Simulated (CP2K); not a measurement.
# NEXAFS of maleic anhydride from linear-response TDDFT, part 2 of 2

Wanted: line positions and strengths at the O K edge of maleic anhydride.

CP2K 2026.2; core excitations of maleic anhydride by linear-response TDDFT with core-valence separation.

So far. Step 2 (Relaxing the start structure): The optimisation converged. Bond lengths (Å): O1–C2 1.207, C2–O3 1.417, C2–C7 1.486, O3–C4 1.420, C4–O5 1.207, C4–C6 1.487, C6–C7 1.340, C–H 1.086. Step 4 (GW2X correction, O K edge): Against PBEh(45%) in aug-cc-pVDZ, the leading lines move by +4.82 eV (O1, to 531.26) and +4.40 eV (O3, to 536.06).

### 5. Another functional, O K edge

Level of this step: core excitations by linear-response TDDFT with core-valence separation, all-electron GAPW, PBEh(60%) (CP2K).

Changed: functional from PBEh(45%) to PBEh(60%).

run.inp

```
&GLOBAL
  PROJECT mol
  RUN_TYPE ENERGY
  PRINT_LEVEL LOW
  PREFERRED_DIAG_LIBRARY SCALAPACK
&END GLOBAL
&FORCE_EVAL
  &DFT
    BASIS_SET_FILE_NAME EMSL_BASIS_SETS
    POTENTIAL_FILE_NAME POTENTIAL
    AUTO_BASIS RI_XAS MEDIUM
    CHARGE 0
    &MGRID
      CUTOFF 300
      REL_CUTOFF 50
      NGRIDS 5
    &END MGRID
    &QS
      METHOD GAPW
    &END QS
    &POISSON
      PERIODIC NONE
      PSOLVER WAVELET
    &END POISSON
    &SCF
      SCF_GUESS ATOMIC
      EPS_SCF 1.0E-07
      MAX_SCF 60
    &END SCF
    &XC
      &XC_FUNCTIONAL
        &HYB_GGA_XC_PBEH
          _BETA 0.60
        &END HYB_GGA_XC_PBEH
      &END XC_FUNCTIONAL
      &HF
        FRACTION 0.6
        &MEMORY
          MAX_MEMORY 6000
        &END MEMORY
      &END HF
    &END XC
    &XAS_TDP
      &DONOR_STATES
        DEFINE_EXCITED BY_INDEX
        ATOM_LIST 1 3
        STATE_TYPES 1s 1s
        N_SEARCH 7
        LOCALIZE
      &END DONOR_STATES
      TAMM_DANCOFF T
      N_EXCITED 30
      GRID O 150 200
      &KERNEL
        RI_REGION 3
        &XC_FUNCTIONAL
          &HYB_GGA_XC_PBEH
            _BETA 0.60
          &END HYB_GGA_XC_PBEH
        &END XC_FUNCTIONAL
        &EXACT_EXCHANGE
          FRACTION 0.6
        &END EXACT_EXCHANGE
      &END KERNEL
    &END XAS_TDP
    &LOCALIZE
    &END LOCALIZE
  &END DFT
  &SUBSYS
    &CELL
      ABC 13 13 13
      PERIODIC NONE
    &END CELL
    &TOPOLOGY
      &CENTER_COORDINATES
      &END CENTER_COORDINATES
    &END TOPOLOGY
    &COORD
      O     2.472128    0.321985    0.198534
      C     1.269748    0.250444    0.119402
      O     0.423285    1.375241    0.284035
      C    -0.911846    0.920329    0.119714
      O    -1.868291    1.653120    0.198919
      C    -0.866480   -0.541496   -0.150527
      C     0.414342   -0.934341   -0.150755
      H    -1.769798   -1.123202   -0.309661
      H     0.836912   -1.922079   -0.309661
    &END COORD
    &KIND O
      BASIS_SET aug-cc-pVDZ
      POTENTIAL ALL
    &END KIND
    &KIND C
      BASIS_SET aug-cc-pVDZ
      POTENTIAL ALL
    &END KIND
    &KIND H
      BASIS_SET aug-cc-pVDZ
      POTENTIAL ALL
    &END KIND
  &END SUBSYS
&END FORCE_EVAL
```

Launch:

```
> OMP_NUM_THREADS=4 cp2k.psmp -i run.inp -o run.out
```

Numbers of over 12 decimals in the logs are rounded to 6 here.

Log:

```text
 [... SCF ...]
 Total energy:                                              -378.942841
 [...]
  # Start of calculations for donor state of type 1s for atom   1 of kind O
    The following localized MO(s) have been associated with the donor state(s)
    based on the overlap with the components of a minimal STO basis:
                                             Spin   MO index     overlap(sum)
                                                1          3          0.99646
[...]
Mulliken population analysis retricted to the associated MO(s) yields:
                                                  Spin  MO index     charge
                                                     1         1      0.997
    Calculations done:
    First singlet XAS excitation energy (eV):                536.696899
  !===========================================================================!
  !     End of TDDFPT driven X-rays absorption spectroscopy calculations      !
  !===========================================================================!
 ENERGY| Total FORCE_EVAL ( QS ) energy [hartree]           -378.942841
```

The job ended after 47 s (4 threads of Arm Neoverse V1, shared host; peak memory 2 GiB; 2.1 min of CPU time).

Against PBEh(45%) in aug-cc-pVDZ, the leading lines move by +5.81 eV (O1, to 532.25) and +6.38 eV (O3, to 538.04); the strength of O1's goes from 0.0384 to 0.0453. The next line of O1 over the strength cut lies 6.44 eV higher, against 5.14.

### 6. Another basis, O K edge

Changed: basis from aug-cc-pVDZ to pc-1.

run.inp

```
&GLOBAL
  PROJECT mol
  RUN_TYPE ENERGY
  PRINT_LEVEL LOW
  PREFERRED_DIAG_LIBRARY SCALAPACK
&END GLOBAL
&FORCE_EVAL
  &DFT
    BASIS_SET_FILE_NAME EMSL_BASIS_SETS
    POTENTIAL_FILE_NAME POTENTIAL
    AUTO_BASIS RI_XAS MEDIUM
    CHARGE 0
    &MGRID
      CUTOFF 300
      REL_CUTOFF 50
      NGRIDS 5
    &END MGRID
    &QS
      METHOD GAPW
    &END QS
    &POISSON
      PERIODIC NONE
      PSOLVER WAVELET
    &END POISSON
    &SCF
      SCF_GUESS ATOMIC
      EPS_SCF 1.0E-07
      MAX_SCF 60
    &END SCF
    &XC
      &XC_FUNCTIONAL
        &HYB_GGA_XC_PBEH
          _BETA 0.45
        &END HYB_GGA_XC_PBEH
      &END XC_FUNCTIONAL
      &HF
        FRACTION 0.45
        &MEMORY
          MAX_MEMORY 6000
        &END MEMORY
      &END HF
    &END XC
    &XAS_TDP
      &DONOR_STATES
        DEFINE_EXCITED BY_INDEX
        ATOM_LIST 1 3
        STATE_TYPES 1s 1s
        N_SEARCH 7
        LOCALIZE
      &END DONOR_STATES
      TAMM_DANCOFF T
      N_EXCITED 30
      GRID O 150 200
      &KERNEL
        RI_REGION 3
        &XC_FUNCTIONAL
          &HYB_GGA_XC_PBEH
            _BETA 0.45
          &END HYB_GGA_XC_PBEH
        &END XC_FUNCTIONAL
        &EXACT_EXCHANGE
          FRACTION 0.45
        &END EXACT_EXCHANGE
      &END KERNEL
    &END XAS_TDP
    &LOCALIZE
    &END LOCALIZE
  &END DFT
  &SUBSYS
    &CELL
      ABC 13 13 13
      PERIODIC NONE
    &END CELL
    &TOPOLOGY
      &CENTER_COORDINATES
      &END CENTER_COORDINATES
    &END TOPOLOGY
    &COORD
      O     2.472128    0.321985    0.198534
      C     1.269748    0.250444    0.119402
      O     0.423285    1.375241    0.284035
      C    -0.911846    0.920329    0.119714
      O    -1.868291    1.653120    0.198919
      C    -0.866480   -0.541496   -0.150527
      C     0.414342   -0.934341   -0.150755
      H    -1.769798   -1.123202   -0.309661
      H     0.836912   -1.922079   -0.309661
    &END COORD
    &KIND O
      BASIS_SET pc-1
      POTENTIAL ALL
    &END KIND
    &KIND C
      BASIS_SET pc-1
      POTENTIAL ALL
    &END KIND
    &KIND H
      BASIS_SET pc-1
      POTENTIAL ALL
    &END KIND
  &END SUBSYS
&END FORCE_EVAL
```

Log:

```text
 [... SCF ...]
 Total energy:                                              -378.795215
 [...]
  # Start of calculations for donor state of type 1s for atom   1 of kind O
    The following localized MO(s) have been associated with the donor state(s)
    based on the overlap with the components of a minimal STO basis:
                                             Spin   MO index     overlap(sum)
                                                1          3          0.99857
[...]
Mulliken population analysis retricted to the associated MO(s) yields:
                                                  Spin  MO index     charge
                                                     1         1      0.999
    Calculations done:
    First singlet XAS excitation energy (eV):                528.918943
  !===========================================================================!
  !     End of TDDFPT driven X-rays absorption spectroscopy calculations      !
  !===========================================================================!
 ENERGY| Total FORCE_EVAL ( QS ) energy [hartree]           -378.795215
```

The job ended after 32 s (4 threads; peak memory 1.4 GiB).

Against PBEh(45%) in aug-cc-pVDZ, the leading lines move by -0.78 eV (O1, to 525.66) and -0.62 eV (O3, to 531.04); the strength of O1's goes from 0.0384 to 0.0403. The next line of O1 over the strength cut lies 5.26 eV higher, against 5.14.

```
                     atom  energy (eV)  states  strength, one atom
O1 (bonded to C), 2 alike       525.66       1              0.0403
                                530.92       1              0.0066
                                533.31       1              0.0039
                                534.13       1              0.0153
       O3 (bonded to 2 C)       531.04       1              0.0268
                                532.92       1              0.0263
                                533.32       1              0.0563
                                537.41       1              0.0019
```

### 7. Scalar relativity, O K edge

Changed: relativity from none to ZORA.

run.inp

```
&GLOBAL
  PROJECT mol
  RUN_TYPE ENERGY
  PRINT_LEVEL LOW
  PREFERRED_DIAG_LIBRARY SCALAPACK
&END GLOBAL
&FORCE_EVAL
  &DFT
    BASIS_SET_FILE_NAME EMSL_BASIS_SETS
    POTENTIAL_FILE_NAME POTENTIAL
    AUTO_BASIS RI_XAS MEDIUM
    CHARGE 0
    &MGRID
      CUTOFF 300
      REL_CUTOFF 50
      NGRIDS 5
    &END MGRID
    &QS
      METHOD GAPW
    &END QS
    &POISSON
      PERIODIC NONE
      PSOLVER WAVELET
    &END POISSON
    &SCF
      SCF_GUESS ATOMIC
      EPS_SCF 1.0E-07
      MAX_SCF 60
    &END SCF
    &RELATIVISTIC
      METHOD ZORA
      ZORA_TYPE MP
      TRANSFORMATION ATOM
    &END RELATIVISTIC
    &XC
      &XC_FUNCTIONAL
        &HYB_GGA_XC_PBEH
          _BETA 0.45
        &END HYB_GGA_XC_PBEH
      &END XC_FUNCTIONAL
      &HF
        FRACTION 0.45
        &MEMORY
          MAX_MEMORY 6000
        &END MEMORY
      &END HF
    &END XC
    &XAS_TDP
      &DONOR_STATES
        DEFINE_EXCITED BY_INDEX
        ATOM_LIST 1 3
        STATE_TYPES 1s 1s
        N_SEARCH 7
        LOCALIZE
      &END DONOR_STATES
      TAMM_DANCOFF T
      N_EXCITED 30
      GRID O 150 200
      &KERNEL
        RI_REGION 3
        &XC_FUNCTIONAL
          &HYB_GGA_XC_PBEH
            _BETA 0.45
          &END HYB_GGA_XC_PBEH
        &END XC_FUNCTIONAL
        &EXACT_EXCHANGE
          FRACTION 0.45
        &END EXACT_EXCHANGE
      &END KERNEL
    &END XAS_TDP
    &LOCALIZE
    &END LOCALIZE
  &END DFT
  &SUBSYS
    &CELL
      ABC 13 13 13
      PERIODIC NONE
    &END CELL
    &TOPOLOGY
      &CENTER_COORDINATES
      &END CENTER_COORDINATES
    &END TOPOLOGY
    &COORD
      O     2.472128    0.321985    0.198534
      C     1.269748    0.250444    0.119402
      O     0.423285    1.375241    0.284035
      C    -0.911846    0.920329    0.119714
      O    -1.868291    1.653120    0.198919
      C    -0.866480   -0.541496   -0.150527
      C     0.414342   -0.934341   -0.150755
      H    -1.769798   -1.123202   -0.309661
      H     0.836912   -1.922079   -0.309661
    &END COORD
    &KIND O
      BASIS_SET aug-cc-pVDZ
      POTENTIAL ALL
    &END KIND
    &KIND C
      BASIS_SET aug-cc-pVDZ
      POTENTIAL ALL
    &END KIND
    &KIND H
      BASIS_SET aug-cc-pVDZ
      POTENTIAL ALL
    &END KIND
  &END SUBSYS
&END FORCE_EVAL
```

Log:

```text
 [... SCF ...]
 Total energy:                                              -379.232744
 [...]
  # Start of calculations for donor state of type 1s for atom   1 of kind O
    The following localized MO(s) have been associated with the donor state(s)
    based on the overlap with the components of a minimal STO basis:
                                             Spin   MO index     overlap(sum)
                                                1          3          0.99354
[...]
Mulliken population analysis retricted to the associated MO(s) yields:
                                                  Spin  MO index     charge
                                                     1         1      0.994
    Calculations done:
    First singlet XAS excitation energy (eV):                530.663149
  !===========================================================================!
  !     End of TDDFPT driven X-rays absorption spectroscopy calculations      !
  !===========================================================================!
 ENERGY| Total FORCE_EVAL ( QS ) energy [hartree]           -379.232744
```

Elapsed: 51 s, on 4 threads; peak memory 2 GiB; 2.3 min of CPU time.

Against PBEh(45%) in aug-cc-pVDZ, the leading lines move by +0.95 eV (O1, to 527.39) and +0.95 eV (O3, to 532.61).

### 8. The O K edge level by level

```
           level  exact exchange (%)  O1 (eV)  O3 (eV)
       PBEh(45%)                  45   526.44   531.66
       PBEh(60%)                  60   532.25   538.04
PBEh(45%) + GW2X                  45   531.26   536.06
```

Leading lines.

### 9. Outcome

| Item | Value |
| --- | --- |
| O 1s ionisation energy, PBEh(45%) + GW2X | O1 538.91 and O3 539.88 eV |
| O K edge, leading lines, PBEh(45%) + GW2X | O1 531.26 eV and O3 536.06 eV |

**Reading.** ZORA raises the O K line by 0.95 eV in this basis. At the O K edge the leading line of O1 moves from 526.4 eV (PBEh(45%)) to 532.2 eV (PBEh(60%)); with GW2X it lies at 531.3 eV (PBEh(45%)). At PBEh(45%) + GW2X the leading lines run from O1 (bonded to C) to O3 (bonded to 2 C) over 4.80 eV. Lines are vertical, at one geometry, with no vibrational structure. GW2X ionisation energies and lines can be off by 1 to 2 eV either way, and a good line position may hide errors that cancel. These values hold no scalar relativity, about 0.4 eV for O 1s. Rydberg lines, and the discretised continuum above threshold, depend on the basis and the box.

[Banner, clock and machine lines of the logs are left out without a mark of their own.]

[Logs are printed without paths, hosts, clocks, repeated set-up lines and the standing remarks that a program may print on its own settings, such as how far it seeks lower states.]

[Hosts, paths, dates, database ids (printed as entryN), source tags and the programs' standing remarks are cut or masked in the printed files.]
